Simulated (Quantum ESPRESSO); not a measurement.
# Ta (Im-3m): phonons and their coupling to the electrons, part 2 of 3

How strong is the electron-phonon coupling in Ta (Im-3m)?

Quantum ESPRESSO 7.5; DFT PBEsol, scalar-relativistic, plane waves, PseudoDojo norm-conserving pseudopotentials.

So far. Step 2 (A probe with smearing): No gap opens on this mesh, so smearing is kept; the start stands at -5.6 GPa. Step 4 (Ground state): The cell stands at -0.001 GPa, close enough for phonons. The relaxed cell has a = 3.282 Å (conventional setting).

### 7. Phonons on a q mesh

Linear response treats each wavevector in the unit cell, with no supercell; the 4×4×4 mesh fixes the range of the force constants to be had. The change of the potential is kept for the electron-phonon matrix elements.

Input file ph.in:

```
phonons
&inputph
   prefix = 'x'
   outdir = './tmp'
   fildyn = 'x.dyn'
   tr2_ph = 1.0d-18
   alpha_mix(1) = 0.4
   nmix_ph = 8
   ldisp = .true.
   nq1 = 4
   nq2 = 4
   nq3 = 4
   electron_phonon = 'interpolated'
   fildvscf = 'dvscf'
   el_ph_sigma = 0.005
   el_ph_nsigma = 10
/
```

Command:

```sh
> OMP_NUM_THREADS=1 mpirun -n 4 ph.x -nk 4 -in ph.in > ph.out
```

Numbers of over 12 decimals in the logs are rounded to 6 here.

The program printed:

```text
[banners, grids, parts of the stress and lines that vanish by symmetry left out]
[banner, memory and clock lines left out]
Program PHONON v.7.5

     ./tmp/x.save/

     IMPORTANT: XC functional enforced from input :
     Exchange-correlation= PBESOL
                           (   1   4  10   8   0   0   0)
     Any further DFT definition will be discarded
     Please, verify this is what you really want

     G-vector sticks info

     Reading collected, re-writing distributed wavefunctions in ./tmp/

     Dynamical matrices for ( 4, 4, 4)  uniform grid of q-points
     (   8 q-points):
       N         xq(1)         xq(2)         xq(3)
       1   0.000000000   0.000000000   0.000000000
       2   0.216506351   0.216506351   0.000000000
[...]
Number and degeneracy of irreps per q-point
       N         xq(1)         xq(2)         xq(3)   N irreps
       1   0.000000000   0.000000000   0.000000000       1
        3
       2   0.216506351   0.216506351   0.000000000       3
     No degeneracy
[...]
No degeneracy
[...]
No degeneracy
[...]
3
[...]
1   2
       7  -0.866025404  -0.216506351  -0.216506351       3
     No degeneracy
       8  -0.866025404  -0.866025404  -0.866025404       1
        3

     Saving dvscf to file. Distribute only q points, not irreducible representations.

     Calculation of q =    0.0000000   0.0000000   0.0000000

     phonons

     bravais-lattice index     =            0
     lattice parameter (alat)  =       5.3715  a.u.
     unit-cell volume          =     119.3072 (a.u.)^3
     number of atoms/cell      =            1
     number of atomic types    =            1
     kinetic-energy cut-off    =      58.0000  Ry
     charge density cut-off    =     232.0000  Ry
     convergence threshold     =      1.0E-18
     beta                      =       0.4000
     number of iterations used =            8
     Exchange-correlation= PBESOL
                           (   1   4  10   8   0   0   0)

     celldm(1)=    5.37151  celldm(2)=    0.00000  celldm(3)=    0.00000
     celldm(4)=    0.00000  celldm(5)=    0.00000  celldm(6)=    0.00000

     crystal axes: (cart. coord. in units of alat)
               a(1) = ( -0.5774  0.5774  0.5774 )
               a(2) = (  0.5774 -0.5774  0.5774 )
               a(3) = (  0.5774  0.5774 -0.5774 )

     reciprocal axes: (cart. coord. in units 2 pi/alat)
               b(1) = ( -0.0000  0.8660  0.8660 )
               b(2) = (  0.8660 -0.0000  0.8660 )
               b(3) = (  0.8660  0.8660  0.0000 )

     Atoms inside the unit cell:

     Cartesian axes

     site n.  atom      mass           positions (alat units)
        1  Ta    180.9479   tau(    1) = (    0.00000    0.00000    0.00000  )

     Computing dynamical matrix for
                    q = (   0.0000000   0.0000000   0.0000000 )

     49 Sym.Ops. (with q -> -q+G )

     G cutoff =  169.5589  (   7107 G-vectors)     FFT grid: ( 27, 27, 27)

     number of k points=   145  Marzari-Vanderbilt smearing, width (Ry)=  0.0200

     PseudoPot. # 1 for Ta read from file:
     ./pseudo/Ta.upf
     Pseudo is Norm-conserving + core correction, Zval = 13.0

     Mode symmetry, O_h (m-3m)  point group:

     Atomic displacements:
     There are    1 irreducible representations

     Representation     1      3 modes -  To be done

     Alpha used in Ewald sum =   2.3000

     Representation #   1 modes #   1   2   3

     Self-consistent Calculation
      iter #   1   av.it.:   7.1
      thresh= 1.000E-02 alpha_mix =  0.400 |ddv_scf|^2 =  3.992E-06
      iter #   2   av.it.:   9.9
      thresh= 1.998E-04 alpha_mix =  0.400 |ddv_scf|^2 =  4.941E-07
[...]
End of self-consistent calculation

     Convergence has been achieved

     Number of q in the star =    1
     List of q in the star:
[...]
Diagonalizing the dynamical matrix

     q = (    0.000000000   0.000000000   0.000000000 )

 **************************************************************************
     freq (    1) =      -0.102210 [THz] =      -3.409350 [cm-1]
     freq (    2) =      -0.102210 [THz] =      -3.409350 [cm-1]
     freq (    3) =      -0.102210 [THz] =      -3.409350 [cm-1]
 **************************************************************************

     Mode symmetry, O_h (m-3m)  point group:

     freq (   1-   3) =         -3.4  [cm-1]   --> T_1u G_15  G_4- I
     Electron-phonon interaction  ...

     [... narrower broadenings left out ...]
     Gaussian Broadening:   0.020 Ry, ngauss=   0
     DOS =  8.856654 states/spin/Ry/Unit Cell at Ef= 18.683134 eV
     lambda(    1)=  0.0000   gamma=    0.00 GHz
     lambda(    2)=  0.0000   gamma=    0.00 GHz
     lambda(    3)=  0.0000   gamma=    0.00 GHz
     [... wider broadenings left out ...]

     Number of q in the star =    1
     List of q in the star:
[...]
Calculation of q =    0.2165064   0.2165064   0.0000000
     [... set-up and bands at k+q left out ...]

     Mode symmetry, C_2v (mm2)  point group:

     Atomic displacements:
     There are    3 irreducible representations

     Representation     1      1 modes -  To be done

[...]
Message from routine init_vloc:
     Interpolation table for Vloc re-allocated

     Alpha used in Ewald sum =   2.3000

     Representation #   1 mode #   1

     Self-consistent Calculation

[...]
[... iterations left out ...]
[...]
End of self-consistent calculation

     Convergence has been achieved

     Representation #   2 mode #   2

[...]
[... iterations left out ...]
[...]
Convergence has been achieved

[...]
Convergence has been achieved

[...]
Diagonalizing the dynamical matrix

     q = (    0.216506351   0.216506351   0.000000000 )

[...]
freq (    1) =       1.787187 [THz] =      59.614129 [cm-1]
     freq (    2) =       2.271968 [THz] =      75.784705 [cm-1]
     freq (    3) =       3.384808 [THz] =     112.905049 [cm-1]
[...]
Mode symmetry, C_2v (mm2)  point group:

     freq (   1-   1) =         59.6  [cm-1]   --> B_1  D_3  S_3
     freq (   2-   2) =         75.8  [cm-1]   --> B_2  D_4  S_4
     freq (   3-   3) =        112.9  [cm-1]   --> A_1  D_1  S_1
     Electron-phonon interaction  ...

     [... narrower broadenings left out ...]
     Gaussian Broadening:   0.020 Ry, ngauss=   0
     DOS =  8.856654 states/spin/Ry/Unit Cell at Ef= 18.683134 eV
     lambda(    1)=  0.4070   gamma=   10.99 GHz
     lambda(    2)=  0.2205   gamma=    9.63 GHz
     lambda(    3)=  0.2896   gamma=   28.06 GHz
     [... wider broadenings left out ...]

[...]
[... set-up and bands at k+q left out ...]

     Mode symmetry, D_2h (mmm)  point group:

[...]
Convergence has been achieved

[...]
Convergence has been achieved

[...]
Convergence has been achieved

[...]
q = (   -0.433012702  -0.433012702   0.000000000 )

[...]
freq (    1) =       2.622681 [THz] =      87.483232 [cm-1]
     freq (    2) =       4.017402 [THz] =     134.006103 [cm-1]
     freq (    3) =       4.283122 [THz] =     142.869572 [cm-1]
[...]
Mode symmetry, D_2h (mmm)  point group:

     freq (   1-   1) =         87.5  [cm-1]   --> B_2u
     freq (   2-   2) =        134.0  [cm-1]   --> B_3u
     freq (   3-   3) =        142.9  [cm-1]   --> B_1u
[...]
lambda(    1)=  0.4172   gamma=   24.27 GHz
     lambda(    2)=  0.7043   gamma=   96.14 GHz
     lambda(    3)=  0.1565   gamma=   24.29 GHz
[...]
Mode symmetry, C_s (m)     point group:

[...]
Convergence has been achieved

[...]
Convergence has been achieved

[...]
Convergence has been achieved

[...]
q = (    0.433012702   0.216506351   0.216506351 )

[...]
freq (    1) =       2.682999 [THz] =      89.495213 [cm-1]
     freq (    2) =       2.985134 [THz] =      99.573336 [cm-1]
     freq (    3) =       4.387402 [THz] =     146.347977 [cm-1]
[...]
Mode symmetry, C_s (m)     point group:

     freq (   1-   1) =         89.5  [cm-1]   --> A'
     freq (   2-   2) =         99.6  [cm-1]   --> A''
     freq (   3-   3) =        146.3  [cm-1]   --> A'
[...]
lambda(    1)=  0.3985   gamma=   24.26 GHz
     lambda(    2)=  0.4310   gamma=   32.48 GHz
     lambda(    3)=  0.2108   gamma=   34.32 GHz
[...]
Mode symmetry, T_d (-43m)  point group:

[...]
Representation #   1 modes #   1   2   3

[...]
Convergence has been achieved

[...]
q = (    0.433012702   0.433012702   0.433012702 )

[...]
freq (    1) =       3.568135 [THz] =     119.020158 [cm-1]
     freq (    2) =       3.568135 [THz] =     119.020158 [cm-1]
     freq (    3) =       3.568135 [THz] =     119.020158 [cm-1]
[...]
Mode symmetry, T_d (-43m)  point group:

     freq (   1-   3) =        119.0  [cm-1]   --> T_2  G_15 P_4
[...]
lambda(    1)=  0.5161   gamma=   55.57 GHz
     lambda(    2)=  0.5117   gamma=   55.10 GHz
     lambda(    3)=  0.5177   gamma=   55.75 GHz
[...]
Mode symmetry, C_4v (4mm)  point group:

[...]
Convergence has been achieved

     Representation #   2 modes #   2   3

[...]
Convergence has been achieved

[...]
q = (    0.000000000   0.000000000   0.433012702 )

[...]
freq (    1) =       3.122056 [THz] =     104.140579 [cm-1]
     freq (    2) =       3.122056 [THz] =     104.140579 [cm-1]
     freq (    3) =       4.276391 [THz] =     142.645036 [cm-1]
[...]
Mode symmetry, C_4v (4mm)  point group:

     freq (   1-   2) =        104.1  [cm-1]   --> E    G_5 D_5
     freq (   3-   3) =        142.6  [cm-1]   --> A_1  G_1 D_1
[...]
lambda(    1)=  0.3711   gamma=   30.59 GHz
     lambda(    2)=  0.3710   gamma=   30.59 GHz
     lambda(    3)=  0.2601   gamma=   40.23 GHz
[...]
Calculation of q =   -0.8660254  -0.2165064  -0.2165064
     [... set-up and bands at k+q left out ...]

     Mode symmetry, C_2v (mm2)  point group:

     Atomic displacements:
     There are    3 irreducible representations

[...]
Representation     3      1 modes -  To be done

     Alpha used in Ewald sum =   2.3000

[...]
Convergence has been achieved

     Representation #   2 mode #   2

[...]
Convergence has been achieved

     Representation #   3 mode #   3

     Self-consistent Calculation

[...]
[... iterations left out ...]
[...]
End of self-consistent calculation

     Convergence has been achieved

[...]
Diagonalizing the dynamical matrix

     q = (   -0.866025404  -0.216506351  -0.216506351 )

[...]
freq (    1) =       3.192903 [THz] =     106.503779 [cm-1]
     freq (    2) =       4.167614 [THz] =     139.016629 [cm-1]
     freq (    3) =       4.654670 [THz] =     155.263072 [cm-1]
[...]
Mode symmetry, C_2v (mm2)  point group:

     freq (   1-   1) =        106.5  [cm-1]   --> A_1  D_1  S_1
     freq (   2-   2) =        139.0  [cm-1]   --> B_2  D_4  S_4
     freq (   3-   3) =        155.3  [cm-1]   --> B_1  D_3  S_3
     Electron-phonon interaction  ...

     [... narrower broadenings left out ...]
     Gaussian Broadening:   0.020 Ry, ngauss=   0
     DOS =  8.856654 states/spin/Ry/Unit Cell at Ef= 18.683134 eV
     lambda(    1)=  0.5138   gamma=   44.30 GHz
     lambda(    2)=  0.3413   gamma=   50.13 GHz
     lambda(    3)=  0.0951   gamma=   17.43 GHz
     [... wider broadenings left out ...]

[...]
Calculation of q =   -0.8660254  -0.8660254  -0.8660254
     [... set-up and bands at k+q left out ...]

     Mode symmetry, O_h (m-3m)  point group:

     Atomic displacements:
     There are    1 irreducible representations

     Representation     1      3 modes -  To be done

     Message from routine init_vloc:
     Interpolation table for Vloc re-allocated

     Alpha used in Ewald sum =   2.3000

     Representation #   1 modes #   1   2   3

     Self-consistent Calculation

      iter #   1   av.it.:   7.7
      thresh= 1.000E-02 alpha_mix =  0.400 |ddv_scf|^2 =  2.788E-05

      [... iterations left out ...]
      iter #   9   av.it.:  11.1
      thresh= 1.109E-09 alpha_mix =  0.400 |ddv_scf|^2 =  3.618E-19

     End of self-consistent calculation

     Convergence has been achieved

     Number of q in the star =    1
     List of q in the star:
          1  -0.866025404  -0.866025404  -0.866025404

     Diagonalizing the dynamical matrix

     q = (   -0.866025404  -0.866025404  -0.866025404 )

 **************************************************************************
     freq (    1) =       4.918441 [THz] =     164.061519 [cm-1]
     freq (    2) =       4.918441 [THz] =     164.061519 [cm-1]
     freq (    3) =       4.918441 [THz] =     164.061519 [cm-1]
 **************************************************************************

     Mode symmetry, O_h (m-3m)  point group:

     freq (   1-   3) =        164.1  [cm-1]   --> T_1u G_15  G_4-
     Electron-phonon interaction  ...

     [... narrower broadenings left out ...]
     Gaussian Broadening:   0.020 Ry, ngauss=   0
     DOS =  8.856654 states/spin/Ry/Unit Cell at Ef= 18.683134 eV
     lambda(    1)=  0.1077   gamma=   22.04 GHz
     lambda(    2)=  0.1094   gamma=   22.37 GHz
     lambda(    3)=  0.1115   gamma=   22.81 GHz
     [... wider broadenings left out ...]

     Number of q in the star =    1
     List of q in the star:
          1  -0.866025404  -0.866025404  -0.866025404


[key lines of the parts left out:]
the Fermi energy is    18.6666 ev
```

Wall time 33 min (4 MPI ranks of Arm Neoverse V2, shared host).

Read from the output:

| Property | Result |
| --- | --- |
| largest acoustic frequency at the zone centre before the sum rule | -3.41 cm⁻¹ |
| lowest mode on the q mesh (acoustic ones at the zone centre apart) | 59.61 cm⁻¹ |

Frequencies (cm⁻¹) at each irreducible wavevector; negative means imaginary. Frequencies by wavevector:

```tsv
q (fractions)	star	mode 1	mode 2	mode 3
0 0 0	1	-3.41	-3.41	-3.41
0 0 0.25	12	59.61	75.78	112.9
0 0 -0.5	6	87.48	134	142.9
0 0.25 0.25	24	89.5	99.57	146.3
0.25 0.25 0.25	2	119	119	119
0.25 0.25 -0.25	6	104.1	104.1	142.7
0.25 -0.5 -0.5	12	106.5	139	155.3
-0.5 -0.5 -0.5	1	164.1	164.1	164.1
```

Couplings of single modes at a Gaussian broadening of 0.02 Ry, as ph.x prints them; it sets λ to zero for modes under 20 cm⁻¹. Mode couplings:

```tsv
q (fractions)	mode	frequency (cm⁻¹)	λ	linewidth γ (GHz)
0 0 0.25	1	59.61	0.407	10.99
0 0 0.25	2	75.78	0.2205	9.63
0 0 0.25	3	112.9	0.2896	28.06
0 0 -0.5	1	87.48	0.4172	24.27
0 0 -0.5	2	134	0.7043	96.14
0 0 -0.5	3	142.9	0.1565	24.29
0 0.25 0.25	1	89.5	0.3985	24.26
0 0.25 0.25	2	99.57	0.431	32.48
0 0.25 0.25	3	146.3	0.2108	34.32
0.25 0.25 0.25	1	119	0.5161	55.57
0.25 0.25 0.25	2	119	0.5117	55.1
0.25 0.25 0.25	3	119	0.5177	55.75
0.25 0.25 -0.25	1	104.1	0.3711	30.59
0.25 0.25 -0.25	2	104.1	0.371	30.59
0.25 0.25 -0.25	3	142.7	0.2601	40.23
0.25 -0.5 -0.5	1	106.5	0.5138	44.3
0.25 -0.5 -0.5	2	139	0.3413	50.13
0.25 -0.5 -0.5	3	155.3	0.0951	17.43
-0.5 -0.5 -0.5	1	164.1	0.1077	22.04
-0.5 -0.5 -0.5	2	164.1	0.1094	22.37
-0.5 -0.5 -0.5	3	164.1	0.1115	22.81
```

The acoustic modes at Γ come out as far as 3.4 cm⁻¹ from zero, where they should vanish, a small numerical error.

### 8. Force constants in real space

The dynamical matrices of the mesh are Fourier-transformed to force constants in real space.

Input file q2r.in:

```
&input
   fildyn = 'x.dyn'
   zasr = 'crystal'
   flfrc = 'x.fc'
   la2F = .true.
/
```

Command:

```sh
> q2r.x < q2r.in > q2r.out
```

The program printed:

```text
[banners, grids, parts of the stress and lines that vanish by symmetry left out]
[banner, memory and clock lines left out]
Program Q2R v.7.5

  reading grid info from file x.dyn0

  reading force constants from file x.dyn1
  Dielectric Tensor not found
  nqs=            1
 q=   0.00000000  0.00000000  0.00000000
  reading force constants from file x.dyn2
  nqs=           12
 q=   0.21650635  0.21650635 -0.00000000
[...]
reading force constants from file x.dyn7
  nqs=           12
[...]
q=  -0.21650635  0.21650635  0.86602540
  reading force constants from file x.dyn8
  nqs=            1
 q=  -0.86602540 -0.86602540 -0.86602540

      q-space grid ok, #points =   64

      fft-check success (sum of imaginary terms < 10^-12)

   Preparing gamma for a2F

 Broadening =      0.005
      q-space grid ok, #points =   64

      fft-check success (sum of imaginary terms < 10^-12)

 Broadening =      0.010
[...]
Broadening =      0.045
      q-space grid ok, #points =   64

      fft-check success (sum of imaginary terms < 10^-12)

 Broadening =      0.050
      q-space grid ok, #points =   64

      fft-check success (sum of imaginary terms < 10^-12)
```

Elapsed: 0.48 s, on 1 thread.

### 9. Interpolated phonon bands

From the force constants any wavevector is cheap; points of the mesh come back as solved, but for the sum rule and, in polar crystals, the LO-TO term at Γ; the rest is interpolation.

Input file matdyn.in:

```
&input
   asr = 'crystal'
   flfrc = 'x.fc'
   flfrq = 'x.freq'
   flvec = 'x.modes'
   q_in_band_form = .true.
   q_in_cryst_coord = .true.
/
8
  0.0000000   0.0000000   0.0000000  12  ! GAMMA
  0.5000000  -0.5000000   0.5000000  12  ! H
 -0.0000000  -0.0000000   0.5000000  12  ! N
  0.0000000   0.0000000   0.0000000  12  ! GAMMA
  0.2500000   0.2500000   0.2500000  12  ! P
  0.5000000  -0.5000000   0.5000000   1  ! H
  0.2500000   0.2500000   0.2500000  12  ! P
 -0.0000000  -0.0000000   0.5000000   1  ! N
```

Command:

```sh
> matdyn.x -in matdyn.in > matdyn.out
```

The program printed:

```text
[banner, memory and clock lines left out]
Program MATDYN v.7.5

 mass for atomic type   1 not given; uses mass from file x.fc
 Norm of the difference between old and new effective charges:    0.000000

 Norm of the difference between old and new force-constants:   3.44656e-05

     Message from routine matdyn:
     Z* not found in file x.fc, TO-LO splitting at q=0 will be absent!
     Message from routine matdyn:
     Z* not found in file x.fc, TO-LO splitting at q=0 will be absent!

Note: The following floating-point exceptions are signalling: IEEE_UNDERFLOW_FLAG
```

The job ended after 0.47 s (1 thread).

This step gave:

```yaml
lowest_frequency_on_the_path: 0 cm⁻¹
mean_frequency: 111.1 cm⁻¹
debye_temperature_second_moment: 214 K
logarithmic_mean_frequency: 105.3 cm⁻¹
```

Matdyn.x, sum rule crystal. Phonon branches along the path, in cm⁻¹:

```tsv
point	branch 1	branch 2	branch 3
Γ	0	0	0
halfway	104	104	143
H	164	164	164
halfway	106	139	155
N	88	134	143
halfway	60	76	113
Γ	0	0	0
halfway	60	60	139
P	119	119	119
halfway	102	135	135
H	164	164	164
jump to P	119	119	119
halfway	90	121	138
N	88	134	143
```

The phonon branches as a text plot (rows in cm⁻¹):

```
    161 |          ******                                **
    154 |         *   ** *                              **
    147 |          *   ** ***               **         *
    140 |     ** *       *   **            *  *       * *    ** *
    133 |       * *       ******               *    **      *  **
    126 |    *  **             **         *      ***   *   *  *
    120 |               *                       *          ***
    113 |                       **             *      *    *
    106 |   *  *         *               *    *  *
     99 |                         *               *  *      *
     92 |                 *                  *     **        *
     85 |                  ****    *    *                     ***
     79 |     *                * *
     72 |  *                    *           *
     65 |
     58 |    *                   **    *   *
     51 |                         *       *
     44 |                          **    *
     38 | * *
     31 |                               *
     24 |  *                        ** *
     17 |                           *
     10 | *                          *
      3 |*                           **
         Γ           H       N        Γ         P        H|P    N
```

Lowest modes at the softest wavevector of the mesh; phase exp(i q.(R + tau)). Modes at q = (0.250, -0.250, 0.000):

```tsv
mode	frequency (cm⁻¹)
1	59.6
2	75.8
3	112.9
```

Displacements in mode 1 (59.6 cm⁻¹), the largest set to 1, in the home cell:
```
Ta1 1.00 1.00 0.00
```

Displacements in mode 3 (112.9 cm⁻¹), the largest set to 1, in the home cell:
```
Ta1 -1.00  1.00  0.00
```

Force constants by pair (phonopy on the run's constants); pairs near half the supercell's span include their periodic images. Pair force constants, by row:

```tsv
atom	neighbour	distance (Å)	third of the trace (eV/Å²)	along the pair's line (eV/Å²)
Ta1	itself	0	8.873	–
Ta1	Ta	2.842	-0.9605	-2.32
Ta1	Ta	3.282	-0.0682	-0.095
Ta1	Ta	4.642	-0.036	-0.4891
Ta1	Ta	5.443	-0.053	-0.3366
Ta1	Ta	5.685	0.0681	0.3993
Ta1	Ta	6.564	0.2499	0.9042
Ta1	Ta	7.339	-0.0165	-8.00e-4
```

Harmonic mean-square displacement, third of the trace. Mean-square displacements:

```tsv
T (K)	Ta1 U_eq (Å²)
0	9.60e-4
100	0.00209
300	0.00571
600	0.0113
```

Mode patterns, pair constants, displacements and means over the zone were worked out by phonopy from the force constants of q2r.x.

All branches are real along the path.

[end of part 2 of 3]

[Host names and launcher messages were left out of these logs when they were recorded.]

[Logs are printed without paths, hosts, clocks, repeated set-up lines and the standing remarks that a program may print on its own settings, such as how far it seeks lower states.]

[Hosts, paths, dates, database ids (printed as entryN), source tags and the programs' standing remarks are cut or masked in the printed files.]
